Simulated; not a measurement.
# A MgS/LiCl heterostructure: alignment and tunnelling, part 2 of 5

Aim: the band alignment of MgS/LiCl and what a thin layer of the second crystal passes. The lead is MgS rock salt(001) and the layer set into it LiCl rock salt(001), on a common net of side 3.698 Å (+0.0 % and +1.6 % against typed lattice constants near PBE's). Layer spacings come from each crystal relaxed along the normal on that net, and the joins take the mean spacing. The first steps treat the bulk crystals alone. r2SCAN has lattice constants of its own, so the true strain differs.

r2SCAN DFT, plane waves, PAW files (the session's first sound run).

So far. Step 3 (Band edges, strain 0, crystal MgS rock salt(001)): The searched edges give 3.41 eV, as on the mesh.

The structure was built from a prototype and need not be the compound's stable phase.

### 4. Relaxing along the normal, strain 0.0155, crystal LiCl rock salt(001)

System of this step: LiCl. It takes space group I4/mmm (No. 139, tetragonal). Conventional cell: a = 3.698 Å, b = 3.698 Å, c = 5.094 Å, α = 90.00°, β = 90.00°, γ = 90.00°. Cl has 6 Li at 2.55 to 2.61 Å nearest. Nearest to Li lie 6 Cl at 2.55 to 2.61 Å. Farther neighbours and most contacts between anions are not listed.

The crystal is held to the common net and relaxed along the normal.

input.yaml reads:

```yaml
crystal:
  lattice:
    - [3.698, 0.0, 0.0]
    - [0.0, 3.698, 0.0]
    - [0.0, 0.0, 5.0941667724]
  atoms:
    - { symbol: Cl, position: [0.0, 0.0, 0.0] }
    - { symbol: Li, position: [0.5, 0.5, 0.0] }
    - { symbol: Cl, position: [0.5, 0.5, 0.5] }
    - { symbol: Li, position: [0.0, 0.0, 0.5] }
kpoints:
  mp_grid: { grid: [6, 6, 6] }
scf:
  occupations: { method: fixed }
  max_iter: 120
hamiltonian:
  xc: r2scan
output: {}
relax:
  f_tol: 0.01
  max_steps: 40
  cell: { fix: [a, b, angles] }
```

The run is started by

```sh
> dft run input.yaml --threads 4 --pin off --max-ram 10240MiB --backend cpu --events-out ev --progress --plain --runs-dir out
```

Numbers of over 12 decimals in the logs are rounded to 6 here.

Log:

```text
[...]
Crystal: 4 atoms, lattice volume = 69.664 Å³
Basis set: ecut = 500 eV, 1787 PW (Γ), exchange–correlation on 108×108×160 points (64 copies of the dense FFT grid, shifted against one another)
Bands: 14, of which v1, the nominal top of the filled ones, is band 10 counted from 1 (9 counted from 0)
Symmetry: 32 space group operations
[...]
k-points: 40 of 216
[...]
SCF iter   1: F=—  HF=-2585.531648 eV  |F-HF|=—  |Δ(HF+E_count)|=         —  Δρ=4.34e-3  dr2=6.41e-3  dr2_τ=3.74e-3  ethr=1.77e-3  ⟨swp⟩=5.0  Hψ=2780  notcnv=0  defer=80
[...]
SCF iter   6: F=-2585.570994 eV  HF=-2585.570994 eV  |F-HF|=1.20e-9  |Δ(HF+E_count)|=   3.44e-8  Δρ=7.43e-7  dr2=5.13e-10  dr2_τ=1.50e-10  ethr=6.15e-11  ⟨swp⟩=2.0  Hψ=1762  notcnv=0
SCF 1 converged in 6 iterations: F = -2585.570994 eV  dr2 = 5.13e-10
[...]
relax step   1: F+E_penalty+E_count = -2585.57099383 eV  Δ(F+E_penalty+E_count) = +0.000e0 eV  max|allowed force component| = 1.181e-29 eV/Å  Δτ_max = 0.0000 Å  P = -1.283 GPa  Ω = 69.664 Å³  fix = [a, b, alpha, beta, gamma]  reactions: a -1.550, b -1.550 GPa  (6 SCF iters, dr2 threshold 1.00e-7 eV, accepted)
Crystal: 4 atoms, lattice volume = 69.290 Å³
Basis set: ecut = 500 eV, 1771 PW (Γ), exchange–correlation on 108×108×160 points (64 copies of the dense FFT grid, shifted against one another)
[...]
SCF iter   3: F=-2585.572394 eV  HF=-2585.572394 eV  |F-HF|=3.71e-7  |Δ(HF+E_count)|=   2.43e-6  Δρ=2.67e-5  dr2=3.14e-7  dr2_τ=3.21e-8  ethr=2.00e-9  ⟨swp⟩=3.4  Hψ=2319  notcnv=0
SCF 2 converged in 3 iterations: F = -2585.572394 eV  dr2 = 3.14e-7
relax step   2: F+E_penalty+E_count = -2585.57239404 eV  Δ(F+E_penalty+E_count) = -1.400e-3 eV  max|allowed force component| = 1.335e-29 eV/Å  Δτ_max = 0.0000 Å  P = -1.106 GPa  Ω = 69.290 Å³  energy of the carried Pulay correction = +2.483e-5 eV  fix = [a, b, alpha, beta, gamma]  reactions: a -1.445, b -1.445 GPa  (3 SCF iters, dr2 threshold 4.00e-7 eV, accepted)
Crystal: 4 atoms, lattice volume = 68.790 Å³
Basis set: ecut = 500 eV, 1755 PW (Γ), exchange–correlation on 108×108×160 points (64 copies of the dense FFT grid, shifted against one another)
[...]
SCF iter   4: F=-2585.573056 eV  HF=-2585.573056 eV  |F-HF|=8.87e-8  |Δ(HF+E_count)|=   6.89e-7  Δρ=1.57e-5  dr2=7.85e-8  dr2_τ=4.05e-9  ethr=2.00e-9  ⟨swp⟩=4.0  Hψ=1720  notcnv=0
SCF 3 converged in 4 iterations: F = -2585.573056 eV  dr2 = 7.85e-8
relax step   3: F+E_penalty+E_count = -2585.57305629 eV  Δ(F+E_penalty+E_count) = -6.623e-4 eV  max|allowed force component| = 8.246e-30 eV/Å  Δτ_max = 0.0000 Å  P = -0.853 GPa  Ω = 68.790 Å³  energy of the carried Pulay correction = +5.828e-5 eV  fix = [a, b, alpha, beta, gamma]  reactions: a -1.297, b -1.297 GPa  (4 SCF iters, dr2 threshold 4.00e-7 eV, accepted)
[...]
SCF iter   1: F=—  HF=-2585.572995 eV  |F-HF|=—  |Δ(HF+E_count)|=         —  Δρ=2.04e-5  dr2=9.39e-8  dr2_τ=6.92e-8  ethr=6.43e-7  ⟨swp⟩=2.6  Hψ=4109  notcnv=0  defer=80
eigensolver tolerance schedule: the retry pair's looser diagonalisation over-reported the residual by 1369.76 of it (diagonalisation noise at 0.40 of the residual, at the tolerance the schedule requests for it); recorded, not acted on — ethr = c·dr2/N_el stays at c = 1.0e-1
[...]
SCF iter   2: F=—  HF=-2585.572995 eV  |F-HF|=—  |Δ(HF+E_count)|=   7.03e-7  Δρ=1.00e-5  dr2=2.21e-8  dr2_τ=4.06e-9  ethr=4.69e-10  ⟨swp⟩=2.2  Hψ=966  notcnv=0  defer=35
[...]
SCF iter   5: F=-2585.572995 eV  HF=-2585.572995 eV  |F-HF|=4.55e-13  |Δ(HF+E_count)|=  6.78e-11  Δρ=8.16e-8  dr2=4.63e-12  dr2_τ=6.03e-13  ethr=1.00e-12  ⟨swp⟩=4.0  Hψ=1840  notcnv=0
SCF 4 converged in 5 iterations: F = -2585.572995 eV  dr2 = 4.63e-12
relax step   4: F+E_penalty+E_count = -2585.57299536 eV  Δ(F+E_penalty+E_count) = +6.094e-5 eV  max|allowed force component| = 5.337e-30 eV/Å  Δτ_max = 0.0000 Å  P = -0.853 GPa  Ω = 68.790 Å³  fix = [a, b, alpha, beta, gamma]  reactions: a -1.296, b -1.296 GPa  stress off target by 3.34e-2 GPa on what of the cell is left free  SCF on the basis re-selected at this cell (its energy is not comparable with the rows above)  (5 SCF iters)
[...]
SCF converged after 5 iterations
Free energy (F): -2585.572995 eV
[...]
Internal energy: -2585.572995 eV  (E = F + TS)
E sigma→0 (E₀):  -2585.572995 eV
Fermi energy:    1.196006 eV
[...]
--- Stress (GPa, compression-positive) ---
       -1.296193       0.000000       0.000000
        0.000000      -1.296193       0.000000
        0.000000       0.000000       0.033439
  P = ⅓ Tr σ = -0.8530 GPa (-8.530 kbar)
--- Relaxed structure (3 steps of the walk, 3 accepted, 1 SCFs on fresh bases) ---
[...]
cell:  # Å, volume = 68.7904 Å³
    - [3.698, 0, 0.0]
    - [0, 3.698, 0.0]
    - [0.0, 0.0, 5.030301]
  atoms:
    - { symbol: Cl, position: [0, 0, 0] }
    - { symbol: Li, position: [0.500000, 0.500000, 0] }
    - { symbol: Cl, position: [0.500000, 0.500000, 0.500000] }
    - { symbol: Li, position: [0, 0, 0.500000] }
```

Wall time 4.3 s (4 threads of Arm Neoverse V2, shared host); peak memory 0.49 GiB.

Relaxation path:

| step | energy less that of the first step (eV) | largest force component (eV/Å) | pressure (GPa) | volume (Å³) |
| --- | --- | --- | --- | --- |
| 1 | 0.0000 | 0.0000 | -1.28 | 69.66 |
| 2 | -0.0014 | 0.0000 | -1.11 | 69.29 |
| 3 | -0.0021 | 0.0000 | -0.85 | 68.79 |
| 4* | -0.0020 | 0.0000 | -0.85 | 68.79 |

Relaxation steps marked * repeat the geometry before them on a plane-wave basis chosen anew for their cell, so energy and pressure can jump there.

Forces are held to the 32 operations that the run works with; a distortion that breaks them can't arise in this run.

| conventional cell, symmetrised | before | after | change |
| --- | --- | --- | --- |
| a (Å) | 3.698 | 3.698 | +0.0 % |
| b (Å) | 3.698 | 3.698 | +0.0 % |
| c (Å) | 5.094 | 5.030 | -1.3 % |
| volume (Å³/atom) | 17.42 | 17.20 | -1.3 % |

Final coordinates:

```xyz
4
Lattice="3.6980 0.0000 0.0000 0.0000 3.6980 0.0000 0.0000 0.0000 5.0303" Properties=species:S:1:pos:R:3 pbc="T T T"
Cl    0.0000    0.0000    0.0000
Li    1.8490    1.8490    0.0000
Cl    1.8490    1.8490    2.5152
Li    0.0000    0.0000    2.5152
```

Numbers from this step:

```yaml
free_energy: -2585.5730 eV
fermi_energy: 1.196 eV
pressure: -0.8530 GPa
```

### 5. Band edges, strain 0.0155, crystal LiCl rock salt(001)

The band edges of the next crystal.

input.yaml reads:

```yaml
crystal:
  lattice:
    - [3.698, 0.0, 0.0]
    - [0.0, 3.698, 0.0]
    - [0.0, 0.0, 5.0303006749]
  atoms:
    - { symbol: Cl, position: [0.0, 0.0, 0.0] }
    - { symbol: Li, position: [0.5, 0.5, 0.0] }
    - { symbol: Cl, position: [0.5, 0.5, 0.5] }
    - { symbol: Li, position: [0.0, 0.0, 0.5] }
kpoints:
  mp_grid: { grid: [8, 8, 6] }
  band_path: { path: [VBM, CBM], npoints: 24 }
scf:
  occupations: { method: fixed }
  max_iter: 120
hamiltonian:
  xc: r2scan
output:
  eigenvalues: true
checkpoint:
  write: LiCl.run
  compress: false
  write_wavefunctions: false
```

Log:

```text
[...]
Crystal: 4 atoms, lattice volume = 68.790 Å³
Basis set: ecut = 500 eV, 1755 PW (Γ), exchange–correlation on 108×108×160 points (64 copies of the dense FFT grid, shifted against one another)
Bands: 14, of which v1, the nominal top of the filled ones, is band 10 counted from 1 (9 counted from 0)
Symmetry: 32 space group operations
[...]
k-points: 60 of 384
[...]
SCF iter   1: F=—  HF=-2585.532857 eV  |F-HF|=—  |Δ(HF+E_count)|=         —  Δρ=4.35e-3  dr2=6.27e-3  dr2_τ=3.96e-3  ethr=1.77e-3  ⟨swp⟩=5.0  Hψ=4217  notcnv=0  defer=115
[...]
SCF iter   6: F=-2585.573040 eV  HF=-2585.573040 eV  |F-HF|=1.60e-9  |Δ(HF+E_count)|=   3.87e-8  Δρ=7.88e-7  dr2=4.80e-10  dr2_τ=1.86e-10  ethr=7.82e-11  ⟨swp⟩=2.6  Hψ=3668  notcnv=0
SCF 1 converged in 6 iterations: F = -2585.573040 eV  dr2 = 4.80e-10
[...]
SCF converged after 6 iterations
Free energy (F): -2585.573040 eV
[...]
Internal energy: -2585.573040 eV  (E = F + TS)
E sigma→0 (E₀):  -2585.573040 eV
Fermi energy:    1.195949 eV
[...]
--- Band table (eV; the first three rows and the last of 60) ---
  k-point 0: bands = [... 6 lower, -0.0034, 1.0805, 1.1959, 1.1959, 8.2694, 9.6808, 9.9355, 13.5564]
  k-point 1: bands = [... 6 lower, 0.0674, 0.8799, 1.1042, 1.1042, 8.6020, 9.8217, 10.0893, 13.3178]
  k-point 2: bands = [... 6 lower, 0.2670, 0.3566, 0.8634, 0.8634, 9.4954, 10.2386, 10.5464, 12.2672]
  k-point 59: bands = [... 6 lower, -0.8500, -0.8500, 0.0306, 0.0306, 11.5398, 11.5398, 12.2636, 12.2636]
```

Wall time 3.6 s (4 threads); peak memory 0.45 GiB.

This step gave:

```
gap on the k-mesh   : 7.073 eV
gap on path         : 7.073 eV, by band count; negative where bands overlap
edge places on path : 7.37e-4, 0.00424 1/A along the path
```

Electronic bands along the path, in eV, zero at the Fermi level (highest filled level under fixed occupations); v1 is the highest filled band, c1 the lowest empty one:

| point | v4 | v3 | v2 | v1 | c1 |
| --- | --- | --- | --- | --- | --- |
| VBM | -1.20 | -0.12 | 0.00 | 0.00 | 7.07 |
| halfway | -1.20 | -0.12 | 0.00 | 0.00 | 7.07 |
| CBM | -1.20 | -0.12 | 0.00 | 0.00 | 7.07 |

The electronic bands as a text plot (rows in eV; labels by their first letter):

```
    6.9 |++++++++++++++++++++++++++++++++++++++++++++++++++++++++
    6.5 |
    6.0 |
    5.6 |
    5.2 |
    4.8 |
    4.4 |
    4.0 |
    3.5 |
    3.1 |
    2.7 |
    2.3 |
    1.9 |
    1.5 |
    1.1 |
    0.6 |
    0.2 |
   -0.2 |********************************************************
   -0.6 |
   -1.0 |********************************************************
   -1.4 |
   -1.8 |
   -2.3 |
   -2.7 |********************************************************
         V                                                      C
```

The searched edges give 7.07 eV, as on the mesh.

### 6. T(E) of the stack, stack MgS 7 / LiCl 1, barrier thickness 2.55 Å

This step: r2SCAN DFT, plane waves, PAW files; ballistic transmission by layer matching, the first crystal as both leads.

System of this step: MgS (7) / LiCl (1). The cell holds 16 atoms: 7 S, 7 Mg, 1 Cl and 1 Li. Its edges and angles: a = 3.698 Å, b = 3.698 Å, c = 20.667 Å, α = 90.0°, β = 90.0°, γ = 90.0°. Regions: 0: MgS, 14 atoms (7 S and 7 Mg); 1: LiCl, 2 atoms (1 Cl and 1 Li). The structure's axis is c.

The layer is set into the first crystal, whose middle serves as both leads. T(E) is solved over a window about the lead's gap, at the wavevectors (0, 0).

input.yaml reads:

```yaml
crystal:
  lattice:
    - [3.698, 0.0, 0.0]
    - [0.0, 3.698, 0.0]
    - [0.0, 0.0, 20.6674687496]
  atoms:
    - { symbol: S, position: [0.0, 0.0, 0.0] }
    - { symbol: Mg, position: [0.5, 0.5, 0.0] }
    - { symbol: S, position: [0.5, 0.5, 0.1254719858] }
    - { symbol: Mg, position: [0.0, 0.0, 0.1254719858] }
    - { symbol: S, position: [0.0, 0.0, 0.2509439715] }
    - { symbol: Mg, position: [0.5, 0.5, 0.2509439715] }
    - { symbol: S, position: [0.5, 0.5, 0.3764159573] }
    - { symbol: Mg, position: [0.0, 0.0, 0.3764159573] }
    - { symbol: S, position: [0.0, 0.0, 0.501887943] }
    - { symbol: Mg, position: [0.5, 0.5, 0.501887943] }
    - { symbol: S, position: [0.5, 0.5, 0.6273599288] }
    - { symbol: Mg, position: [0.0, 0.0, 0.6273599288] }
    - { symbol: S, position: [0.0, 0.0, 0.7528319145] }
    - { symbol: Mg, position: [0.5, 0.5, 0.7528319145] }
    - { symbol: Cl, position: [0.5, 0.5, 0.8764159573] }
    - { symbol: Li, position: [0.0, 0.0, 0.8764159573] }
kpoints:
  mp_grid: { grid: [8, 8, 1] }
scf:
  occupations: { method: fixed }
  max_iter: 120
hamiltonian:
  xc: r2scan
output:
  eigenvalues: true
  transmission:
    leads: [[6, 8]]
    kpoints: [[0.0, 0.0]]
    e_range: [-1.5, 5.4]
    de: 0.09
  write_potential: true
  write_density: true
  volumetric_format: npy
```

Log:

```text
[...]
Crystal: 16 atoms, lattice volume = 282.632 Å³
Basis set: ecut = 500 eV, 7195 PW (Γ), exchange–correlation on 108×108×640 points (64 copies of the dense FFT grid, shifted against one another)
Bands: 77, of which v1, the nominal top of the filled ones, is band 61 counted from 1 (60 counted from 0)
Symmetry: 16 space group operations
[...]
k-points: 15 of 64
[...]
SCF iter   1: F=—  HF=-21141.255945 eV  |F-HF|=—  |Δ(HF+E_count)|=         —  Δρ=6.58e-3  dr2=5.07e-2  dr2_τ=5.16e-2  ethr=1.77e-3  ⟨swp⟩=4.5  Hψ=3663  notcnv=0  defer=181
[...]
SCF iter   7: F=-21141.593262 eV  HF=-21141.593262 eV  |F-HF|=5.17e-10  |Δ(HF+E_count)|=   2.71e-8  Δρ=2.01e-6  dr2=1.71e-8  dr2_τ=3.61e-10  ethr=8.20e-11  ⟨swp⟩=16.4  Hψ=6224  notcnv=0
SCF 1 converged in 7 iterations: F = -21141.593262 eV  dr2 = 1.71e-8
[...]
transmission: 4 of 30 steps passed
transmission: 12 of 30 steps passed
[...]
transmission: 30 of 30 steps passed
SCF converged after 7 iterations
Free energy (F): -21141.593262 eV
[...]
Internal energy: -21141.593262 eV  (E = F + TS)
E sigma→0 (E₀):  -21141.593262 eV
Fermi energy:    5.749259 eV
[...]
--- Band table (eV; the first three rows and the last of 15) ---
  k-point 0: bands = [... 57 lower, 5.4923, 5.6191, 5.7493, 5.7493, 9.3489, 9.8755, 10.0399, 10.5750, ... 12 higher]
  k-point 1: bands = [... 57 lower, 5.4957, 5.5120, 5.6054, 5.7290, 9.7599, 10.2448, 10.4703, 11.0217, ... 12 higher]
  k-point 2: bands = [... 57 lower, 5.3422, 5.4096, 5.4799, 5.6463, 10.4147, 10.8248, 11.0049, 11.4393, ... 12 higher]
  k-point 14: bands = [... 57 lower, 4.0412, 4.0412, 4.1399, 4.1982, 9.1199, 9.5521, 10.0361, 10.1359, ... 12 higher]
--- Transmission ---
  basis      : 145 plane waves across, 30 finite elements along
  points     : 1, as listed
  energies   : 77 from -1.500000 to 5.340000 eV about the Fermi level, 0.090000 eV apart; the leads are filled to 1.685296 eV, and channels, transmission and decay are at 1.650000 eV
  crystal 0  : S1Mg1, at the sites [6, 8], period 2.5932 Å, over 18.15 Å; its Hamiltonian steps by up to 1.3 meV
    offset         : up to 0.0000 Å between an atom of the period and one for which it stands
    channels       : 0.000000e0 a spin
    conductance    : none, the energies end too early or step too widely for 300 K: set another output.transmission.e_range or a lower de, or, where they end at an eighth of basis.ecutwfc, a higher one
    slowest decay  : 0.2662 /Å at (0.0000, 0.0000)
  junction   : crystal 0 to crystal 0, 8.38 to 26.45 Å
    transmission   : 0.000000e0 a spin
[...]
```

Wall time 14 s (4 threads); peak memory 1.4 GiB.

A gap read on the k-mesh alone can miss the band edges.

Numbers from this step:

```
free energy                                     : -21141.5933 eV
Fermi energy                                    : 5.749 eV
gap on the k-mesh                               : 3.371 eV
potential step in the lower lead                : 1.3 meV
slowest decay in the lead, at its filling level : 0.2662 Å⁻¹
```

One spin. Table of transmission, mean over the listed wavevectors by energy, zero at the highest filled level on the SCF mesh:

| energy (eV) | transmission, mean over the listed wavevectors |
| --- | --- |
| -1.5000 | 0.412 |
| -1.2300 | 0.506 |
| -1.0500 | 0.526 |
| -0.9600 | 0.525 |
| -0.7800 | 0.506 |
| -0.5100 | 0.433 |
| -0.2400 | 0.292 |
| 0.0300 | 0.0296 |
| 0.2100 | 0 |
| 0.4800 | 0 |
| 0.7500 | 0 |
| 1.0200 | 0 |
| 1.2900 | 0 |
| 1.4700 | 0 |
| 1.7400 | 0 |
| 2.0100 | 0 |
| 2.2800 | 0 |
| 2.4600 | 0 |
| 2.7300 | 0 |
| 3.0000 | 0 |
| 3.2700 | 0 |
| 3.5400 | 0.0274 |
| 3.7200 | 0.133 |
| 3.9900 | 0.364 |
| 4.2600 | 0.704 |
| 4.5300 | 0.988 |
| 4.7100 | 0.905 |
| 4.9800 | 1.14 |
| 5.2500 | 1.46 |

Lower lead, k parallel (0, 0); values up to 1.5 1/Å, a degenerate pair printed once or twice; energies at which all values exceed this have no row. The Im kz of the slowest decaying states by energy, zero at the highest filled level on the SCF mesh:

| energy (eV) | decay 1 (Å⁻¹) | decay 2 (Å⁻¹) | decay 3 (Å⁻¹) | decay 4 (Å⁻¹) |
| --- | --- | --- | --- | --- |
| -1.500 | 0.751 | 1.31 | - | - |
| -0.960 | 0.715 | 1.26 | - | - |
| -0.510 | 0.682 | 1.21 | - | - |
| 0.030 | 0.640 | 1.15 | - | - |
| 0.480 | 0.169 | 0.294 | 0.601 | 1.10 |
| 1.020 | 0.232 | 0.414 | 0.549 | 1.03 |
| 1.470 | 0.259 | 0.471 | 0.501 | 0.973 |
| 2.010 | 0.274 | 0.433 | 0.516 | 0.896 |
| 2.460 | 0.274 | 0.364 | 0.538 | 0.827 |
| 3.000 | 0.252 | 0.261 | 0.554 | 0.734 |
| 3.540 | 0.231 | 0.559 | 0.627 | 1.44 |
| 3.990 | 0.189 | 0.521 | 0.557 | 1.40 |
| 4.530 | 0.0846 | 0.351 | 0.547 | 1.35 |
| 4.980 | 0.533 | 1.30 | 1.46 | - |

Lower lead, k parallel (0, 0). Table of Re kz of states that move upwards by energy, zero at the highest filled level on the SCF mesh:

| energy (eV) | channel 1 (Å⁻¹) | channel 2 (Å⁻¹) | channel 3 (Å⁻¹) |
| --- | --- | --- | --- |
| -1.50 | -0.931 | -0.931 | -0.415 |
| -1.23 | -0.755 | -0.755 | -0.364 |
| -1.05 | -0.663 | -0.663 | -0.329 |
| -0.78 | -0.539 | -0.539 | -0.275 |
| -0.60 | -0.460 | -0.460 | -0.237 |
| -0.33 | -0.338 | -0.338 | -0.174 |
| -0.06 | -0.186 | -0.186 | -0.0865 |
| 0.03 | -0.106 | -0.106 | -0.0249 |
| 0.12 | - | - | - |
| 0.39 | - | - | - |
| 0.66 | - | - | - |
| 0.84 | - | - | - |
| 1.11 | - | - | - |
| 1.29 | - | - | - |
| 1.56 | - | - | - |
| 1.83 | - | - | - |
| 2.01 | - | - | - |
| 2.28 | - | - | - |
| 2.55 | - | - | - |
| 2.73 | - | - | - |
| 3.00 | - | - | - |
| 3.18 | - | - | - |
| 3.45 | - | - | - |
| 3.72 | -1.03 | - | - |
| 3.90 | -0.971 | - | - |
| 4.17 | -0.901 | - | - |
| 4.44 | -0.843 | - | - |
| 4.62 | -0.807 | - | - |
| 4.89 | -0.758 | 0.128 | - |
| 5.07 | -1.05 | -0.727 | 0.173 |
| 5.34 | -0.889 | -0.681 | 0.228 |

At the listed wavevectors the lead's channels close after +0.03 eV and open again at +3.54 eV (grid energies). At +3.74 eV, 0.2 eV over the upper of these grid energies, the mean transmission is 0.15, and at -0.17 eV it is 0.24. In the worse lead the potential repeats within 1.3 meV, which the program lets pass.

(Part 2 of 5 ends here.)

[Logs are printed without paths, hosts, clocks, repeated set-up lines and the standing remarks that a program may print on its own settings, such as how far it seeks lower states.]

[Hosts, paths, dates, database ids (printed as entryN), source tags and the programs' standing remarks are cut or masked in the printed files.]
